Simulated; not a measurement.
# Pulling apart: 1,4-phenylene with amine ends, between Au (111) faces with adatoms, part 5 of 6

When does the contact break, and what does it conduct before?

DFT PBE, plane waves, PAW; relaxation of a junction, electrodes held but for their tips (the session's first sound run).

So far, conductance of the junction (G₀): step 3 (transmission, displacement -1.2 Å) 0.0440; step 5 (displacement -0.6 Å) 0.0427; step 7 (displacement 0 Å) 0.0154; step 9 (displacement 0.5 Å) 0.00330.

## (11) Transmission, displacement 1 Å

This step: DFT PBE, plane waves, PAW; transmission of a junction between electrodes.

The transmission is computed for this geometry in the same way.

Input file input.yaml:

```yaml
crystal:
  lattice:
    - [8.8246926292, 0.0, 0.0]
    - [4.4123463146, 7.6424079975, 0.0]
    - [0.0, 0.0, 22.8561017437]
  atoms:
    - { symbol: Au, position: [0.833333333, 0.833333333, 0.0] }
    - { symbol: Au, position: [0.833333333, 0.166666667, 0.0] }
    - { symbol: Au, position: [0.833333333, 0.5, 0.0] }
    - { symbol: Au, position: [0.166666667, 0.833333333, 0.0] }
    - { symbol: Au, position: [0.166666667, 0.166666667, 0.0] }
    - { symbol: Au, position: [0.166666667, 0.5, 0.0] }
    - { symbol: Au, position: [0.5, 0.833333333, 0.0] }
    - { symbol: Au, position: [0.5, 0.166666667, 0.0] }
    - { symbol: Au, position: [0.5, 0.5, 0.0] }
    - { symbol: Au, position: [0.944444444, 0.944444444, 0.105082535] }
    - { symbol: Au, position: [0.944444444, 0.277777778, 0.105082535] }
    - { symbol: Au, position: [0.944444444, 0.611111111, 0.105082535] }
    - { symbol: Au, position: [0.277777778, 0.944444444, 0.105082535] }
    - { symbol: Au, position: [0.277777778, 0.277777778, 0.105082535] }
    - { symbol: Au, position: [0.277777778, 0.611111111, 0.105082535] }
    - { symbol: Au, position: [0.611111111, 0.944444444, 0.105082535] }
    - { symbol: Au, position: [0.611111111, 0.277777778, 0.105082535] }
    - { symbol: Au, position: [0.611111111, 0.611111111, 0.105082535] }
    - { symbol: Au, position: [0.055555556, 0.055555556, 0.210165071] }
    - { symbol: Au, position: [0.055555556, 0.388888889, 0.210165071] }
    - { symbol: Au, position: [0.055555556, 0.722222222, 0.210165071] }
    - { symbol: Au, position: [0.388888889, 0.055555556, 0.210165071] }
    - { symbol: Au, position: [0.388888889, 0.388888889, 0.210165071] }
    - { symbol: Au, position: [0.388888889, 0.722222222, 0.210165071] }
    - { symbol: Au, position: [0.722222222, 0.055555556, 0.210165071] }
    - { symbol: Au, position: [0.722222222, 0.388888889, 0.210165071] }
    - { symbol: Au, position: [0.722222222, 0.722222222, 0.210165071] }
    - { symbol: Au, position: [0.4928119491, 0.5143601809, 0.3050251778] }
    - { symbol: "N", position: [0.5568733778, 0.3858718304, 0.3939356601] }
    - { symbol: C, position: [0.5052241487, 0.4891360144, 0.4468116502] }
    - { symbol: C, position: [0.6159979066, 0.5407223702, 0.4724675231] }
    - { symbol: C, position: [0.5659687293, 0.6412362758, 0.5232073351] }
    - { symbol: C, position: [0.403041546, 0.6934334307, 0.5497026423] }
    - { symbol: C, position: [0.2919112833, 0.6420812212, 0.5230048662] }
    - { symbol: C, position: [0.3424230109, 0.5415777768, 0.4722634104] }
    - { symbol: "N", position: [0.3510941926, 0.7973160124, 0.5993801184] }
    - { symbol: H, position: [0.689674488, 0.3065045642, 0.3921237407] }
    - { symbol: H, position: [0.5032687649, 0.3066598525, 0.3920759698] }
    - { symbol: H, position: [0.7430024867, 0.501821149, 0.452765959] }
    - { symbol: H, position: [0.6546368798, 0.6790787473, 0.543033745] }
    - { symbol: H, position: [0.1650389446, 0.6806102758, 0.5426678063] }
    - { symbol: H, position: [0.2539894078, 0.5033769093, 0.4523935411] }
    - { symbol: H, position: [0.4442123856, 0.8032289571, 0.6237156616] }
    - { symbol: H, position: [0.2516245521, 0.8037341196, 0.6235886493] }
    - { symbol: Au, position: [0.5010002472, 0.4979696674, 0.6958016855] }
    - { symbol: Au, position: [0.277777778, 0.277777778, 0.789834929] }
    - { symbol: Au, position: [0.277777778, 0.611111111, 0.789834929] }
    - { symbol: Au, position: [0.277777778, 0.944444444, 0.789834929] }
    - { symbol: Au, position: [0.611111111, 0.277777778, 0.789834929] }
    - { symbol: Au, position: [0.611111111, 0.611111111, 0.789834929] }
    - { symbol: Au, position: [0.611111111, 0.944444444, 0.789834929] }
    - { symbol: Au, position: [0.944444444, 0.277777778, 0.789834929] }
    - { symbol: Au, position: [0.944444444, 0.611111111, 0.789834929] }
    - { symbol: Au, position: [0.944444444, 0.944444444, 0.789834929] }
    - { symbol: Au, position: [0.388888889, 0.388888889, 0.894917465] }
    - { symbol: Au, position: [0.388888889, 0.722222222, 0.894917465] }
    - { symbol: Au, position: [0.388888889, 0.055555556, 0.894917465] }
    - { symbol: Au, position: [0.722222222, 0.388888889, 0.894917465] }
    - { symbol: Au, position: [0.722222222, 0.722222222, 0.894917465] }
    - { symbol: Au, position: [0.722222222, 0.055555556, 0.894917465] }
    - { symbol: Au, position: [0.055555556, 0.388888889, 0.894917465] }
    - { symbol: Au, position: [0.055555556, 0.722222222, 0.894917465] }
    - { symbol: Au, position: [0.055555556, 0.055555556, 0.894917465] }
kpoints:
  mp_grid: { grid: [4, 4, 1] }
scf:
  occupations: { method: fermi_dirac, width: 0.1 }
hamiltonian:
  xc: pbe
output:
  transmission:
    leads: [[54, 8]]
    e_range: [-0.42, 0.42]
    de: 0.035
    kmesh: [4, 4]
  write_potential: true
  write_density: true
  volumetric_format: npy
```

On the command line:

```
$ dft run input.yaml --threads 16 --pin off --max-ram 61440MiB --backend cuda --events-out ev --progress --plain --runs-dir out --max-vram 78GiB
```

Numbers of over 12 decimals in the logs are rounded to 6 here.

What it wrote:

```text
[...]
Crystal: 63 atoms, lattice volume = 1541.459 Å³
Basis set: ecut = 420 eV, 30071 PW (Γ)
Bands: 561, of which v1, the nominal top of the filled ones, is band 468 counted from 1 (467 counted from 0)
Symmetry: 1 space group operations
[...]
k-points: 10 of 16 (time reversal used)
[...]
transmission: 270 of 300 steps passed
[...]
SCF converged after 9 iterations
[...]
--- Transmission ---
  basis      : 595 plane waves across, 30 finite elements along
  points     : 10, standing for a mesh of 4 x 4
  on the GPU : 10 of these points
[...]
filled         : 44.9 meV under the level at which it is neutral
    channels       : 7.687500e0 a spin
[...]
junction   : crystal 0 to crystal 0, 0.50 to 20.96 Å
    transmission   : 1.164864e-2 a spin
[...]
resistance     : 7.3719e-1 Ω µm² beyond half of each lead's own
```

The job ended after 2.4 min (1 × NVIDIA GB200 with 16 threads of Arm Neoverse V2, shared host; peak memory 9.8 GiB).

The conductance is 0.0118 G₀. The conductance is 3.6 times that of the last run that gave one. The lead's Hamiltonian steps by 45.8 meV, which the program calls too much for a lead. The largest term of the program's error estimate is 48 %, from the k-mesh.

## (12) Relaxing the junction, displacement 1.6 Å

This step: DFT PBE, plane waves, PAW; relaxation of a junction, electrodes held but for their tips.

The electrodes are moved to a displacement of 1.6 Å, starting from the last relaxed geometry, with the added length put in thirds behind each tip atom and into one gap between the tips; the free atoms then relax.

The cell differs from the one that the last finished run ended in (c 22.856 → 23.456 Å).

Input file input.yaml:

```yaml
crystal:
  lattice:
    - [8.8246926292, 0.0, 0.0]
    - [4.4123463146, 7.6424079975, 0.0]
    - [0.0, 0.0, 23.4561017437]
  atoms:
    - { symbol: Au, position: [0.833333333, 0.833333333, 0.0] }
    - { symbol: Au, position: [0.833333333, 0.166666667, 0.0] }
    - { symbol: Au, position: [0.833333333, 0.5, 0.0] }
    - { symbol: Au, position: [0.166666667, 0.833333333, 0.0] }
    - { symbol: Au, position: [0.166666667, 0.166666667, 0.0] }
    - { symbol: Au, position: [0.166666667, 0.5, 0.0] }
    - { symbol: Au, position: [0.5, 0.833333333, 0.0] }
    - { symbol: Au, position: [0.5, 0.166666667, 0.0] }
    - { symbol: Au, position: [0.5, 0.5, 0.0] }
    - { symbol: Au, position: [0.944444444, 0.944444444, 0.102394555] }
    - { symbol: Au, position: [0.944444444, 0.277777778, 0.102394555] }
    - { symbol: Au, position: [0.944444444, 0.611111111, 0.102394555] }
    - { symbol: Au, position: [0.277777778, 0.944444444, 0.102394555] }
    - { symbol: Au, position: [0.277777778, 0.277777778, 0.102394555] }
    - { symbol: Au, position: [0.277777778, 0.611111111, 0.102394555] }
    - { symbol: Au, position: [0.611111111, 0.944444444, 0.102394555] }
    - { symbol: Au, position: [0.611111111, 0.277777778, 0.102394555] }
    - { symbol: Au, position: [0.611111111, 0.611111111, 0.102394555] }
    - { symbol: Au, position: [0.055555556, 0.055555556, 0.204789112] }
    - { symbol: Au, position: [0.055555556, 0.388888889, 0.204789112] }
    - { symbol: Au, position: [0.055555556, 0.722222222, 0.204789112] }
    - { symbol: Au, position: [0.388888889, 0.055555556, 0.204789112] }
    - { symbol: Au, position: [0.388888889, 0.388888889, 0.204789112] }
    - { symbol: Au, position: [0.388888889, 0.722222222, 0.204789112] }
    - { symbol: Au, position: [0.722222222, 0.055555556, 0.204789112] }
    - { symbol: Au, position: [0.722222222, 0.388888889, 0.204789112] }
    - { symbol: Au, position: [0.722222222, 0.722222222, 0.204789112] }
    - { symbol: Au, position: [0.492811949, 0.514360181, 0.305749292] }
    - { symbol: "N", position: [0.556873378, 0.38587183, 0.392385471] }
    - { symbol: C, position: [0.505224149, 0.489136014, 0.443908909] }
    - { symbol: C, position: [0.615997907, 0.54072237, 0.468908513] }
    - { symbol: C, position: [0.565968729, 0.641236276, 0.518350415] }
    - { symbol: C, position: [0.403041546, 0.693433431, 0.544167981] }
    - { symbol: C, position: [0.291911283, 0.642081221, 0.518153126] }
    - { symbol: C, position: [0.342423011, 0.541577777, 0.468709621] }
    - { symbol: "N", position: [0.351094193, 0.797316012, 0.592574722] }
    - { symbol: H, position: [0.689674488, 0.306504564, 0.3906199] }
    - { symbol: H, position: [0.503268765, 0.306659852, 0.390573351] }
    - { symbol: H, position: [0.743002487, 0.501821149, 0.449710908] }
    - { symbol: H, position: [0.65463688, 0.679078747, 0.537669672] }
    - { symbol: H, position: [0.165038945, 0.680610276, 0.537313094] }
    - { symbol: H, position: [0.253989408, 0.503376909, 0.449348017] }
    - { symbol: H, position: [0.444212386, 0.803228957, 0.624814335] }
    - { symbol: H, position: [0.251624552, 0.80373412, 0.624690572] }
    - { symbol: Au, position: [0.501000247, 0.497969667, 0.695056421] }
    - { symbol: Au, position: [0.277777778, 0.277777778, 0.795210888] }
    - { symbol: Au, position: [0.277777778, 0.611111111, 0.795210888] }
    - { symbol: Au, position: [0.277777778, 0.944444444, 0.795210888] }
    - { symbol: Au, position: [0.611111111, 0.277777778, 0.795210888] }
    - { symbol: Au, position: [0.611111111, 0.611111111, 0.795210888] }
    - { symbol: Au, position: [0.611111111, 0.944444444, 0.795210888] }
    - { symbol: Au, position: [0.944444444, 0.277777778, 0.795210888] }
    - { symbol: Au, position: [0.944444444, 0.611111111, 0.795210888] }
    - { symbol: Au, position: [0.944444444, 0.944444444, 0.795210888] }
    - { symbol: Au, position: [0.388888889, 0.388888889, 0.897605445] }
    - { symbol: Au, position: [0.388888889, 0.722222222, 0.897605445] }
    - { symbol: Au, position: [0.388888889, 0.055555556, 0.897605445] }
    - { symbol: Au, position: [0.722222222, 0.388888889, 0.897605445] }
    - { symbol: Au, position: [0.722222222, 0.722222222, 0.897605445] }
    - { symbol: Au, position: [0.722222222, 0.055555556, 0.897605445] }
    - { symbol: Au, position: [0.055555556, 0.388888889, 0.897605445] }
    - { symbol: Au, position: [0.055555556, 0.722222222, 0.897605445] }
    - { symbol: Au, position: [0.055555556, 0.055555556, 0.897605445] }
kpoints:
  mp_grid: { grid: [2, 2, 1] }
scf:
  occupations: { method: fermi_dirac, width: 0.1 }
hamiltonian:
  xc: pbe
relax:
  constraints:
    - { sites: [0, 1, 2, 3, 4, 5, 6, 7, 8, 9, 10, 11, 12, 13, 14, 15, 16, 17, 18, 19, 20, 21, 22, 23, 24, 25, 26, 45, 46, 47, 48, 49, 50, 51, 52, 53, 54, 55, 56, 57, 58, 59, 60, 61, 62] }
  f_tol: 0.05
  max_steps: 45
```

What it wrote:

```text
[...]
Crystal: 63 atoms, lattice volume = 1581.924 Å³
Basis set: ecut = 420 eV, 30901 PW (Γ), exchange–correlation on 120×120×320 points (8 copies of the dense FFT grid, shifted against one another)
Bands: 561, of which v1, the nominal top of the filled ones, is band 468 counted from 1 (467 counted from 0)
Symmetry: 1 space group operations
[...]
k-points: 4
[...]
- { symbol: H, position: [0.675256, 0.638080, 0.533574] }
    - { symbol: H, position: [0.185683, 0.639730, 0.533313] }
    - { symbol: H, position: [0.265477, 0.480626, 0.441771] }
    - { symbol: H, position: [0.471924, 0.748581, 0.614508] }
    - { symbol: H, position: [0.279004, 0.749163, 0.614413] }
[...]
- { symbol: Au, position: [0.722222, 0.055555556, 0.897605445] }
    - { symbol: Au, position: [0.055556, 0.388889, 0.897605445] }
    - { symbol: Au, position: [0.055556, 0.722222, 0.897605445] }
    - { symbol: Au, position: [0.055556, 0.055555556, 0.897605445] }
[key lines of the parts left out:]
SCF converged after 8 iterations
```

Wall time 12 s (1 × NVIDIA GB200 with 16 threads); peak memory 1.6 GiB.

The largest force component on a free atom ends at 0.021 eV/Å, under the limit of 0.05. 

## (13) Side by side

Times are for 1 × NVIDIA GB200 with 16 threads of Arm Neoverse V2, shared host. Results by setting:

| no. | displacement (Å) | energy at zero smearing less the lowest (eV) | time | memory (GiB) |
| --- | --- | --- | --- | --- |
| 1 | -1.2 | 0.02355 | 19 s | 1.6 |
| 2 | -0.6 | 0 | 7.2 s | 1.6 |
| 3 | 0 | 0.05170 | 7.2 s | 1.6 |
| 4 | 0.5 | 0.09174 | 7.4 s | 1.6 |
| 5 | 1 | 0.1168 | 14 s | 1.6 |
| 6 | 1.6 | 0.1351 | 12 s | 1.6 |

(Continued in part 6 of 6.)

[Logs are printed without paths, hosts, clocks, repeated set-up lines and the standing remarks that a program may print on its own settings, such as how far it seeks lower states.]

[Hosts, paths, dates, database ids (printed as entryN), source tags and the programs' standing remarks are cut or masked in the printed files.]
